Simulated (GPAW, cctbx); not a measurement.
# CoHOF: what bonding does to one electron reflection, worked out

CoHOF, P6_3mc (no. 186), a = 3.1730 Å, b = 3.1730 Å, c = 9.1963 Å, α = 90.00°, β = 90.00°, γ = 120.00°.

```
atom  mult.    x    y       z
 Co1      2  2/3  1/3  0.4892
  F1      2  2/3  1/3  0.8602
  O1      2    0    0  0.5843
  H1      2    0    0  0.6905
```

The start was made by putting kin elements into a known structure type; the compound need not exist, or be stable, in this form.

A DFT run (GPAW, PBE, 550 eV, 7×7×2 k-points (along the axes of the calculation cell), Fermi–Dirac width 0.05 eV, spin-polarised) gives the static X-ray structure factor of 100 as 15.639 e for the conventional cell; superposed free atoms give 15.887 e. **Problem.** Find the Fourier component V of the crystal potential and the two-beam extinction distance at 300 kV in both cases.

## Step 1: Geometry

The cell volume is Ω = 80.18 Å³ and d(100) = 2.7479 Å, so g = 1/d = 0.3639 Å⁻¹.

## Step 2: The nuclei

Electrons feel nuclei as well as electrons, so the nuclear charges are summed with the same phases.

Phase sums Σ exp(2πi h·x), turned so that the total is real and positive: Co +1.000, F +1.000, O -2.000, H -2.000. Then F_Z = 27 × (+1.000) + 9 × (+1.000) + 8 × (-2.000) + 1 × (-2.000) = 18.00 e. The electron term has the same sign for this reflection.

## Step 3: Mott–Bethe

Poisson's equation, term by term, gives V = (e/4πε₀)(F_Z − F)/(πΩg²), with e/4πε₀ = 14.3996 V Å.

The prefactor is 14.3996 × 2.7479²/(π × 80.18) = 0.43163 V per electron. Free atoms: (18.00 − 15.887) × 0.43163 = 0.912 V. Crystal: (18.00 − 15.639) × 0.43163 = 1.019 V. F changes by -1.56 % and V by +11.7 %: the same 0.25 e is measured against F_Z − F = 2.1 e in place of F = 15.9 e.

## Step 4: Extinction distance

In the two-beam case ξ = 1/(λU) with U = 2γm₀eV/h², that is ξ = 150.41 V Å²/(γλV).

At 300 kV, λ = 0.01969 Å and γ = 1.5871. Free atoms: ξ = 5278 Å. Crystal: ξ = 4724 Å. The thickness fringes go as sin²(πt/ξ), so the two patterns slip by a quarter of a period when t|1/ξ₁ − 1/ξ₀| = 1/4, at t ≈ 1124 nm, thicker than usual samples. Thermal motion, absorption and many-beam coupling, left out here, change a real pattern.

## Step 5: Answer

V(100) is 1.02 V against 0.91 V, and ξ is 4724 against 5278 Å. Limits: static atoms, two beams; a ferromagnetic start is the only order tried, and the real ground state may be antiferromagnetic or insulating; no Hubbard U on Co.

Run times and hardware (CoHOF), on shared hosts:

| program | run | level | atoms | k-mesh | cutoff | hardware | wall time |
| --- | --- | --- | --- | --- | --- | --- | --- |
| GPAW | relaxation | PBE, spin-polarised | 8 | 6×6×2 | 900 eV | 4 MPI ranks of Intel Xeon Platinum 8488C (Sapphire Rapids) | 11 min |
| GPAW | SCF and density | PBE, spin-polarised | 8 | 7×7×2 | 550 eV | 4 MPI ranks of Intel Xeon Platinum 8488C (Sapphire Rapids) | 38 s |
| cctbx | structure factors | – | – | – | – | 1 thread of Intel Xeon Platinum 8488C (Sapphire Rapids) | 0.33 s |

Each time is that of one step. Some steps read the files of earlier runs, which need not all be listed here.

[Outputs are excerpts: Python notices, other lines and further rows are left out; steps that failed or that the build refused (PBEsol, TPSS) are not shown.]

[Logs are printed without paths, hosts, clocks, repeated set-up lines and the standing remarks that a program may print on its own settings, such as how far it seeks lower states.]
